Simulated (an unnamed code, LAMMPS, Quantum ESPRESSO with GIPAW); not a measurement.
# NMR parameters of a model of borosilicate glass, Si3B2Li10O14

Wanted: shifts and quadrupolar couplings for each kind of site, and the spectra that follow. The system is a borosilicate glass of 29 atoms, Si3B2Li10O14.

## 1. A classical quench

A glass has no crystal structure to start from, so one is made by melting and cooling.

3 SiO2, 1 B2O3 and 5 Li2O are placed at random in a cube, melted at 2200 K and cooled at 50 K/ps under a pair potential with partial charges, then annealed from 600 K and put through a short minimisation. The parameters are a working set for making starting structures, not a validated force field for this composition.

glass.data

```
glass

29 atoms
4 atom types

0 6.6343 xlo xhi
0 6.6343 ylo yhi
0 6.6343 zlo zhi

Masses

1 28.085 # Si
2 10.810 # B
3 6.940 # Li
4 15.999 # O

Atoms # charge

1 1 1.8900 0.2457 3.2940 4.3880
2 1 1.8900 2.0044 3.6724 1.9100
3 1 1.8900 2.9356 6.4367 3.6465
4 2 1.4175 6.3871 0.3221 1.9061
5 2 1.4175 1.9210 4.9490 0.6691
6 3 0.4725 4.3148 1.4699 6.1464
7 3 0.4725 3.8910 2.7320 3.2189
8 3 0.4725 2.0884 1.8882 2.7630
9 3 0.4725 6.2030 2.8975 1.4474
10 3 0.4725 5.0660 1.7784 4.3613
11 3 0.4725 4.0544 3.2261 0.3692
12 3 0.4725 5.4960 4.3994 3.2164
13 3 0.4725 0.4674 3.5033 6.4148
14 3 0.4725 1.1768 0.3868 3.3982
15 3 0.4725 0.3276 1.6532 4.9933
16 4 -0.9450 4.0034 5.3466 5.2327
17 4 -0.9450 2.0291 1.2944 0.0115
18 4 -0.9450 3.4982 0.3243 1.9507
19 4 -0.9450 2.2931 4.5441 4.7534
20 4 -0.9450 5.9198 5.1769 0.2885
21 4 -0.9450 3.4166 4.4943 2.9056
22 4 -0.9450 3.1325 3.1218 5.5174
23 4 -0.9450 5.1350 1.3929 1.0769
24 4 -0.9450 4.6437 5.4379 2.0596
25 4 -0.9450 0.6618 6.5412 5.3688
26 4 -0.9450 5.0246 6.1279 3.8553
27 4 -0.9450 0.9563 6.4073 0.5878
28 4 -0.9450 0.5088 5.2680 3.4462
29 4 -0.9450 4.6226 6.3830 6.6092
```

in.glass

```
units metal
atom_style charge
boundary p p p
read_data glass.data
pair_style hybrid/overlay coul/dsf 0.25 8.0 buck 7.0 pedone 4.0
pair_coeff * * coul/dsf
pair_coeff 1 1 pedone 0.0 1.0 1.0 20.0 # short-range wall
pair_coeff 1 2 buck 337.7 0.29 0.0 # Si-B
pair_coeff 1 2 pedone 0.0 1.0 1.0 20.0 # short-range wall
pair_coeff 1 3 pedone 0.0 1.0 1.0 20.0 # short-range wall
pair_coeff 1 4 buck 50306.1 0.161 46.2978 # Si-O
pair_coeff 1 4 pedone 0.0 1.0 1.0 0.3 # short-range wall
pair_coeff 2 2 buck 484.4 0.35 0.0 # B-B
pair_coeff 2 2 pedone 0.0 1.0 1.0 20.0 # short-range wall
pair_coeff 2 3 pedone 0.0 1.0 1.0 20.0 # short-range wall
pair_coeff 2 4 buck 206941.81 0.124 35.0018 # B-O
pair_coeff 2 4 pedone 0.0 1.0 1.0 0.3 # short-range wall
pair_coeff 3 3 pedone 0.0 1.0 1.0 20.0 # short-range wall
pair_coeff 3 4 buck 41051.94 0.151 0.0 # Li-O
pair_coeff 3 4 pedone 0.0 1.0 1.0 0.3 # short-range wall
pair_coeff 4 4 buck 9022.79 0.265 85.0921 # O-O
pair_coeff 4 4 pedone 0.0 1.0 1.0 30.0 # short-range wall
neigh_modify every 1 delay 0 check yes one 4000
minimize 1e-6 1e-6 300 3000
reset_timestep 0
timestep 0.001
velocity all create 2200 238 mom yes rot yes
thermo_style custom step temp pe press vol density
thermo 5000
fix 1 all nvt temp 2200 2200 0.1
run 20000
unfix 1
timestep 0.002
thermo 1583
dump 1 all custom 3800 quench.dump id type xs ys zs
dump_modify 1 sort id
fix 2 all nvt temp 2200 300 0.1
run 19000
unfix 2
undump 1
thermo 2500
fix 3 all nvt temp 600 300 0.1
run 15000
unfix 3

minimize 1e-10 1e-8 2000 20000
write_dump all custom final.dump id type xs ys zs modify sort id
```

Command:

```bash
lmp -in in.glass -log none -nocite
```

Numbers of over 12 decimals in the logs are rounded to 6 here.

The log of the run:

```text
LAMMPS
  orthogonal box = (0 0 0) to (6.6343 6.6343 6.6343)
  29 atoms
   Step          Temp          E_pair         E_mol          TotEng         Press
         0   0             -4.8134425      0             -4.8134425      1019948.9
       220   0             -206.15492      0             -206.15492      19747.128
Loop on 1 procs for 220 steps with 29 atoms
Minimization stats:
  Stopping criterion = energy tolerance
  Energy initial, next-to-last, final =
     -4.813443  -206.154783905506  -206.154924865523
   Step          Temp          PotEng         Press          Volume        Density
         0   2200          -206.15492      48873.013      292.00166      2.2704954
      5000   2789.1072     -198.76987      102443.29      292.00166      2.2704954
     10000   2152.0551     -199.51389      106052.09      292.00166      2.2704954
     15000   2026.0759     -201.10137      10273.144      292.00166      2.2704954
     20000   1444.1773     -197.96353      494.73778      292.00166      2.2704954
Loop on 1 procs for 20000 steps with 29 atoms
   Step          Temp          PotEng         Press          Volume        Density
     20000   1444.1773     -197.96353      494.73778      292.00166      2.2704954
     20579   2402.9331     -202.15054      57829.835      292.00166      2.2704954
     22162   1757.8736     -200.6083       55742.194      292.00166      2.2704954
     23745   1914.1942     -201.94631      33993.256      292.00166      2.2704954
     25328   1912.9355     -199.89967      21896.178      292.00166      2.2704954
     26911   1466.5745     -202.34629     -6496.5713      292.00166      2.2704954
     28494   1345.1942     -202.04243      49045.366      292.00166      2.2704954
     30077   1297.4818     -202.52023      7244.7525      292.00166      2.2704954
     31660   1205.0803     -203.03747      43811.067      292.00166      2.2704954
     33243   1321.1048     -204.56174      22438.871      292.00166      2.2704954
     34826   753.96797     -205.17817     -3682.5787      292.00166      2.2704954
     36409   515.96048     -206.15625     -9204.0796      292.00166      2.2704954
     37992   485.90411     -206.44696      2514.7946      292.00166      2.2704954
     39000   279.93605     -206.98129     -6111.9656      292.00166      2.2704954
Loop on 1 procs for 19000 steps with 29 atoms
   Step          Temp          PotEng         Press          Volume        Density
     39000   279.93605     -206.98129     -6111.9656      292.00166      2.2704954
     40000   668.16446     -205.64573     -9885.2039      292.00166      2.2704954
     42500   481.93305     -206.04886      33796.505      292.00166      2.2704954
     45000   457.30371     -206.51512      9356.7874      292.00166      2.2704954
     47500   328.10449     -206.4417       62932.307      292.00166      2.2704954
     50000   356.18429     -206.57915     -6793.4733      292.00166      2.2704954
     52500   303.59949     -206.87089     -10443.811      292.00166      2.2704954
     54000   347.30772     -207.10911     -5875.1452      292.00166      2.2704954
Loop on 1 procs for 15000 steps with 29 atoms
   Step          Temp          PotEng         Press          Volume        Density
     54000   347.30772     -207.10911     -5875.1452      292.00166      2.2704954
     54026   347.30772     -208.07063     -2516.871       292.00166      2.2704954
Loop on 1 procs for 26 steps with 29 atoms
Minimization stats:
  Stopping criterion = linesearch alpha is zero
  Energy initial, next-to-last, final =
     -207.109107959295   -208.07063203607   -208.07063203607
```

Hardware: 1 thread of Intel Xeon at 2.30GHz, shared host.

## 2. Relaxation by DFT

Shieldings move by ppm for hundredths of an ångström, so the atoms must first be relaxed by DFT. The cell keeps its cubic shape and may change its volume.

This step: DFT, PBE, plane-wave PAW, default files, scalar-relativistic, relaxation (unnamed code).

input.yaml

```yaml
crystal:
  lattice:
    - [6.6343, 0.0, 0.0]
    - [0.0, 6.6343, 0.0]
    - [0.0, 0.0, 6.6343]
  atoms:
    - { symbol: Si, position: [0.090914, 0.344184, 0.305649] }
    - { symbol: Si, position: [0.406311, 0.582115, 0.010384] }
    - { symbol: Si, position: [0.735289, 0.97131, 0.671501] }
    - { symbol: B, position: [0.66396, 0.318346, 0.190909] }
    - { symbol: B, position: [0.419794, 0.030486, 0.958508] }
    - { symbol: Li, position: [0.153606, 0.934284, 0.191103] }
    - { symbol: Li, position: [0.943434, 0.558915, 0.763745] }
    - { symbol: Li, position: [0.720393, 0.817095, 0.137011] }
    - { symbol: Li, position: [0.929912, 0.102577, 0.966927] }
    - { symbol: Li, position: [0.14103, 0.308498, 0.723823] }
    - { symbol: Li, position: [0.76467, 0.583296, 0.435724] }
    - { symbol: Li, position: [0.20753, 0.996599, 0.656414] }
    - { symbol: Li, position: [0.5897, 0.33333, 0.689622] }
    - { symbol: Li, position: [0.480617, 0.06227, 0.368009] }
    - { symbol: Li, position: [0.363372, 0.535925, 0.489657] }
    - { symbol: O, position: [0.406262, 0.82664, 0.049104] }
    - { symbol: O, position: [0.556224, 0.155055, 0.082469] }
    - { symbol: O, position: [0.504119, 0.012592, 0.753112] }
    - { symbol: O, position: [0.218157, 0.111479, 0.945233] }
    - { symbol: O, position: [0.044166, 0.504784, 0.48718] }
    - { symbol: O, position: [0.373028, 0.522019, 0.777842] }
    - { symbol: O, position: [0.584261, 0.345845, 0.393999] }
    - { symbol: O, position: [0.853492, 0.184397, 0.696604] }
    - { symbol: O, position: [0.841979, 0.822141, 0.835546] }
    - { symbol: O, position: [0.19546, 0.141794, 0.397244] }
    - { symbol: O, position: [0.718194, 0.874122, 0.447606] }
    - { symbol: O, position: [0.629924, 0.508451, 0.081271] }
    - { symbol: O, position: [0.233272, 0.482749, 0.155386] }
    - { symbol: O, position: [0.880419, 0.277313, 0.197215] }
  symmetry: { detect: false }
kpoints:
  mp_grid: { grid: [2, 2, 2] }
scf:
  occupations: { method: fermi_dirac, width: 0.05 }
hamiltonian:
  xc: pbe
output:
  forces: true
  stress: true
relax:
  f_tol: 0.04
  max_steps: 100
  escape_saddle: false
  cell: { stress_tol: 0.6, fix: [shape] }
```

Command:

```bash
dft run input.yaml --threads 4 --pin off --max-ram 8192MiB --backend cpu --events-out ev --progress --plain --runs-dir out
```

The log of the run:

```text
Engine: dft, aarch64-unknown-linux-gnu
Pseudopotentials: kind: paw
Pseudopotential: Si, paw, valence charge 4, recommended cutoff 420 eV (normal), Si.paw
Pseudopotential: B, paw, valence charge 3, recommended cutoff 420 eV (normal), B.paw
Pseudopotential: Li, paw, valence charge 3, recommended cutoff 420 eV (normal), Li.paw
Pseudopotential: O, paw, valence charge 6, recommended cutoff 420 eV (normal), O.paw
Functional definition: PBE
  parameter kappa = 0.804
  parameter beta = 0.066725
  exchange = pbe_x(kappa = kappa, mu = beta*pi^2/3)
  correlation = pbe_c(beta = beta)
Crystal: 29 atoms, lattice volume = 292.002 Å³
Basis set: ecut = 420 eV, 5695 PW (Γ), exchange–correlation on 90×90×90 points (8 copies of the dense FFT grid, shifted against one another)
Bands: 95, of which v1, the nominal top of the filled ones, is band 66 counted from 1 (65 counted from 0)
Symmetry: 1 space group operations
k-points: 8
Non-local potential: Si, projectors of the file, l = 0: 2, l = 1: 2, l = 2: 2
Non-local potential: B, projectors of the file, l = 0: 2, l = 1: 2, l = 2: 1
Non-local potential: Li, projectors of the file, l = 0: 3, l = 1: 2, l = 2: 1
Non-local potential: O, projectors of the file, l = 0: 2, l = 1: 2, l = 2: 1
PAW form: soft (Blöchl's): semilocal exchange-correlation on the pseudo side does not see the compensation charge
PAW one-centre angular grid: Si, 110 points (default); XC on 64 Gauss nodes
PAW one-centre angular grid: B, 110 points (default); XC on 64 Gauss nodes
PAW one-centre angular grid: Li, 110 points (default); XC on 64 Gauss nodes
PAW one-centre angular grid: O, 110 points (default); XC on 64 Gauss nodes
Initial density: superposition of atomic densities (neutral atoms: chi_scale 0, normalization atom), corrected by the library's trained network
Initial wavefunctions: pseudopotential atomic-orbital guess
Functional: x = pbe(κ = 0.804, μ = 0.219515), c = pbe(β = 0.066725)
SCF iter   1: F=—  HF=-12239.769868 eV  |F-HF|=—  |Δ(HF+E_count)|=         —  Δρ=2.65e-3  dr2=2.73e-2  ethr=1.77e-3  ⟨swp⟩=6.0  Hψ=3377  notcnv=0  defer=112
preconditioner: auto → Resta (q_TF=auto, 2.390 Å⁻¹)  ε∞=3.1  [insulator: Δε(μ)=3.376 eV  Ē_g=15.764 eV  σ=0.050 eV  W_gap=1.00  n_scr=80 (ndim 8)  ℏωp=23.0 eV  f_vac=0.085  D(μ)=0.00/eV (n_scr^D=0)  ε∞_Penn≈3.1]
SCF iter   2: F=—  HF=-12239.766751 eV  |F-HF|=—  |Δ(HF+E_count)|=   3.12e-3  Δρ=1.45e-3  dr2=5.75e-3  ethr=2.07e-5  ⟨swp⟩=2.0  Hψ=1170  notcnv=0  defer=161
SCF iter   3: F=—  HF=-12239.766795 eV  |F-HF|=—  |Δ(HF+E_count)|=   4.42e-5  Δρ=6.30e-4  dr2=2.05e-3  ethr=4.35e-6  ⟨swp⟩=2.0  Hψ=829  notcnv=0  defer=161
SCF iter   4: F=—  HF=-12239.766953 eV  |F-HF|=—  |Δ(HF+E_count)|=   1.57e-4  Δρ=2.10e-4  dr2=1.23e-4  ethr=1.55e-6  ⟨swp⟩=2.0  Hψ=873  notcnv=0  defer=161
SCF iter   5: F=—  HF=-12239.766977 eV  |F-HF|=—  |Δ(HF+E_count)|=   2.42e-5  Δρ=1.17e-4  dr2=3.67e-5  ethr=9.35e-8  ⟨swp⟩=2.0  Hψ=977  notcnv=0  defer=161
SCF iter   6: F=—  HF=-12239.767253 eV  |F-HF|=—  |Δ(HF+E_count)|=   2.76e-4  Δρ=3.90e-5  dr2=5.83e-6  ethr=2.78e-8  ⟨swp⟩=2.0  Hψ=1083  notcnv=0  defer=161
SCF iter   7: F=—  HF=-12239.767256 eV  |F-HF|=—  |Δ(HF+E_count)|=   3.09e-6  Δρ=1.70e-5  dr2=1.18e-6  ethr=4.42e-9  ⟨swp⟩=2.0  Hψ=875  notcnv=0  defer=161
SCF iter   8: F=—  HF=-12239.767256 eV  |F-HF|=—  |Δ(HF+E_count)|=   7.00e-7  Δρ=1.21e-5  dr2=4.14e-7  ethr=8.94e-10  ⟨swp⟩=2.0  Hψ=978  notcnv=0  defer=161
SCF iter   9: F=-12239.767256 eV  HF=-12239.767256 eV  |F-HF|=9.11e-9  |Δ(HF+E_count)|=   1.11e-7  Δρ=2.10e-6  dr2=1.64e-8  ethr=7.58e-11  ⟨swp⟩=3.0  Hψ=2400  notcnv=0
SCF 1 converged in 9 iterations: F = -12239.767256 eV  dr2 = 1.64e-8
[... from here on, the SCF cycles and remarks between the steps are left out, and one step in 2 is shown ...]
[...]
SCF converged after 4 iterations
Free energy (F): -12241.258310 eV
Harris-Foulkes:  -12241.258310 eV  (|F-HF|=6.85e-9)
Internal energy: -12241.258310 eV  (E = F + TS)
E sigma→0 (E₀):  -12241.258310 eV
Fermi energy:    5.348920 eV
--- Per-component energies (eV) ---
  E_band       = -1170.655797
  E_kinetic    = 2945.245371
  E_local      = -7988.051797  (includes V_loc(G=0)·N_el)
  E_nonlocal   = 435.383660
  E_hartree    = 2890.002178
  E_xc         = -1386.118421
  E_vxc        = -1694.192199  (∫ρ·V_xc dr)
  E_paw        = -4126.920478  (= ΣΔE_a)
  E_vpaw       = -649.079535  (= ΣTr[D̂ρ^β])
  E_aug_tail   = 0.035227  (compensation charges beyond the density's cutoff)
  E_ewald      = -5010.834050
  E_smearing   = -0.000000  (= −TS)
  E_closure    = -0.000000  (closes the sum)
  Σ components = -12241.258310   (vs F -12241.258310, Δ=0.00e0)
--- Forces (eV/Å), atoms counted from 1 ---
  atom   1  Si     0.00254120     0.00642442     0.00216698
  atom   2  Si     0.00272659     0.00724060     0.01010529
  atom   3  Si     0.01545530     0.00416972    -0.00448854
  atom   4  B     -0.01117334     0.00953504     0.00096822
  atom   5  B      0.00103672    -0.00362180     0.00436013
  atom   6  Li     0.00045266     0.00461349     0.00324607
  atom   7  Li    -0.00832549     0.00086668    -0.00348993
  atom   8  Li    -0.00572443    -0.00165322     0.00223798
  atom   9  Li     0.00734903     0.00931182    -0.00474958
  atom  10  Li    -0.01511143     0.00202124    -0.00103922
  atom  11  Li     0.00623266     0.00407237     0.00592474
  atom  12  Li    -0.00176752    -0.00724005     0.00416925
  atom  13  Li     0.01292539    -0.00925924     0.00358273
  atom  14  Li     0.00195004     0.00220322    -0.01118897
[...]
atom  25  O      0.01302858    -0.00943244     0.00691714
  atom  26  O     -0.00278274    -0.00508081    -0.00405944
  atom  27  O      0.00611295    -0.01184539     0.00065368
  atom  28  O      0.00173963    -0.00376474    -0.00335915
  atom  29  O     -0.00493914    -0.00207081    -0.01082231
  max |Σ_I F_I| component: 3.85e-5 eV/Å
--- Stress (GPa, compression-positive) ---
        1.674381       0.543622      -0.054595
        0.543618       1.277314      -1.601074
       -0.054591      -1.601076      -2.740491
  P = ⅓ Tr σ = 0.0704 GPa (0.704 kbar)
--- Relaxed structure (15 steps of the walk, 12 accepted, 1 SCFs on fresh bases) ---
  F+E_penalty+E_count = -12241.25831022 eV   max|allowed force component| = 2.747e-2 eV/Å   (the final SCF, on the basis selected at the relaxed cell)
  cell:  # Å, volume = 295.5911 Å³
    - [6.661374, 0, 0]
    - [0, 6.661374, 0]
    - [0, 0, 6.661374]
  atoms:
    - { symbol: Si, position: [0.074502, 0.340075, 0.306739] }
    - { symbol: Si, position: [0.382606, 0.568865, -0.00562765] }
    - { symbol: Si, position: [0.743846, 0.954212, 0.681491] }
    - { symbol: B, position: [0.651781, 0.314632, 0.177414] }
    - { symbol: B, position: [0.421898, 0.027559, 0.962082] }
    - { symbol: Li, position: [0.191065, 0.947487, 0.194051] }
    - { symbol: Li, position: [1.027305, 0.631544, 0.742979] }
    - { symbol: Li, position: [0.682341, 0.856323, 0.161954] }
    - { symbol: Li, position: [0.946569, 0.098811, 0.954990] }
    - { symbol: Li, position: [0.114954, 0.302620, 0.697213] }
    - { symbol: Li, position: [0.768631, 0.584462, 0.440861] }
    - { symbol: Li, position: [0.225692, 0.988174, 0.667664] }
    - { symbol: Li, position: [0.627888, 0.323732, 0.746970] }
    - { symbol: Li, position: [0.488509, 0.116484, 0.398874] }
    - { symbol: Li, position: [0.363834, 0.530318, 0.477872] }
    - { symbol: O, position: [0.409547, 0.805928, 0.062456] }
    - { symbol: O, position: [0.560923, 0.114247, 0.114992] }
    - { symbol: O, position: [0.506427, 0.019136, 0.753301] }
    - { symbol: O, position: [0.221921, 0.094210, 0.941604] }
    - { symbol: O, position: [0.030131, 0.502173, 0.485236] }
    - { symbol: O, position: [0.303388, 0.544631, 0.765703] }
    - { symbol: O, position: [0.587215, 0.382512, 0.372849] }
    - { symbol: O, position: [0.859581, 0.170466, 0.697460] }
    - { symbol: O, position: [0.852305, 0.814162, 0.851451] }
    - { symbol: O, position: [0.193957, 0.144468, 0.405802] }
    - { symbol: O, position: [0.707615, 0.858116, 0.458779] }
    - { symbol: O, position: [0.603834, 0.458887, 0.011630] }
    - { symbol: O, position: [0.222486, 0.480419, 0.159962] }
    - { symbol: O, position: [0.878737, 0.273958, 0.172047] }
```

Elapsed: 44 s, on 4 threads of Arm Neoverse V2, shared host; peak memory 0.98 GiB; 2.7 min of CPU time.

Relaxation path:

```
step  energy less that of the first step (eV)  largest force component (eV/Å)  pressure (GPa)  volume (Å³)
   1                                   0.0000                          1.8780            1.01       292.00
   2                                  -0.8018                          1.1204            0.53       288.17
   3                                  -1.2221                          0.5162            0.14       285.62
   4                                  -1.2839                          0.6555            0.80       285.16
   5                                  -1.3156                          0.2964           -0.14       288.13
   6                                  -1.3794                          0.1601           -0.11       289.45
   7                                  -1.3866                          0.5875           -0.08       290.82
   8                                  -1.4499                          0.2477            0.16       293.00
   9                                  -1.4616                          0.2367            0.13       294.58
  10                                  -1.4312                          0.3623            0.11       297.06
  11                                  -1.4728                          0.0983           -0.03       295.45
  12                                  -1.4661                          0.4130            0.13       294.76
  13                                  -1.4783                          0.0731            0.02       295.18
  14                                  -1.4772                          0.0819            0.14       295.21
  15                                  -1.4781                          0.0269           -0.02       295.59
 16*                                  -1.4911                          0.0275            0.07       295.59
```

Relaxation steps marked * repeat the geometry before them on a plane-wave basis chosen anew for their cell, so energy and pressure can jump there. Relaxation steps 10, 12, 14 were tried and not accepted.

```
     cell as run  before  after  change
           a (Å)   6.634  6.661  +0.4 %
           b (Å)   6.634  6.661  +0.4 %
           c (Å)   6.634  6.661  +0.4 %
volume (Å³/atom)   10.07  10.19  +1.2 %
```

The atoms that moved most (Å, as changes of fractional coordinates times the final cell):

```
atom      dx      dy      dz  length
 Li7   0.559   0.484  -0.138   0.752
 O27  -0.174  -0.330  -0.464   0.595
 O21  -0.464   0.151  -0.081   0.494
Li13   0.254  -0.064   0.382   0.463
Li14   0.053   0.361   0.206   0.419
 Li8  -0.253   0.261   0.166   0.400
 O17   0.031  -0.272   0.217   0.349
 O22   0.020   0.244  -0.141   0.283
```

Final coordinates:

```xyz
29
Lattice="6.6614 0.0000 0.0000 0.0000 6.6614 0.0000 0.0000 0.0000 6.6614" Properties=species:S:1:pos:R:3 pbc="T T T"
Si    0.4963    2.2654    2.0433
Si    2.5487    3.7894   -0.0375
Si    4.9550    6.3564    4.5397
B     4.3418    2.0959    1.1818
B     2.8104    0.1836    6.4088
Li    1.2728    6.3116    1.2926
Li    6.8433    4.2070    4.9493
Li    4.5453    5.7043    1.0788
Li    6.3055    0.6582    6.3615
Li    0.7658    2.0159    4.6444
Li    5.1201    3.8933    2.9367
Li    1.5034    6.5826    4.4476
Li    4.1826    2.1565    4.9758
Li    3.2541    0.7759    2.6570
Li    2.4236    3.5326    3.1833
O     2.7281    5.3686    0.4160
O     3.7365    0.7610    0.7660
O     3.3735    0.1275    5.0180
O     1.4783    0.6276    6.2724
O     0.2007    3.3452    3.2323
O     2.0210    3.6280    5.1006
O     3.9117    2.5481    2.4837
O     5.7260    1.1355    4.6460
O     5.6775    5.4234    5.6718
O     1.2920    0.9624    2.7032
O     4.7137    5.7162    3.0561
O     4.0224    3.0568    0.0775
O     1.4821    3.2003    1.0656
O     5.8536    1.8249    1.1461
```

(Part 1 of 3 ends here.)

[Banner, clock, file and message-heading lines were taken out of the pw.x and gipaw.x logs.]

[Logs are printed without paths, hosts, clocks, repeated set-up lines and the standing remarks that a program may print on its own settings, such as how far it seeks lower states.]

[Hosts, paths, dates, database ids (printed as entryN), source tags and the programs' standing remarks are cut or masked in the printed files.]

[Where a shifted k mesh is named, it is that of the shielding runs; field gradients and relaxations by the unnamed code can have run on the unshifted mesh.]

[This study's Quantum ESPRESSO runs used a patched development version (8.0dev).]
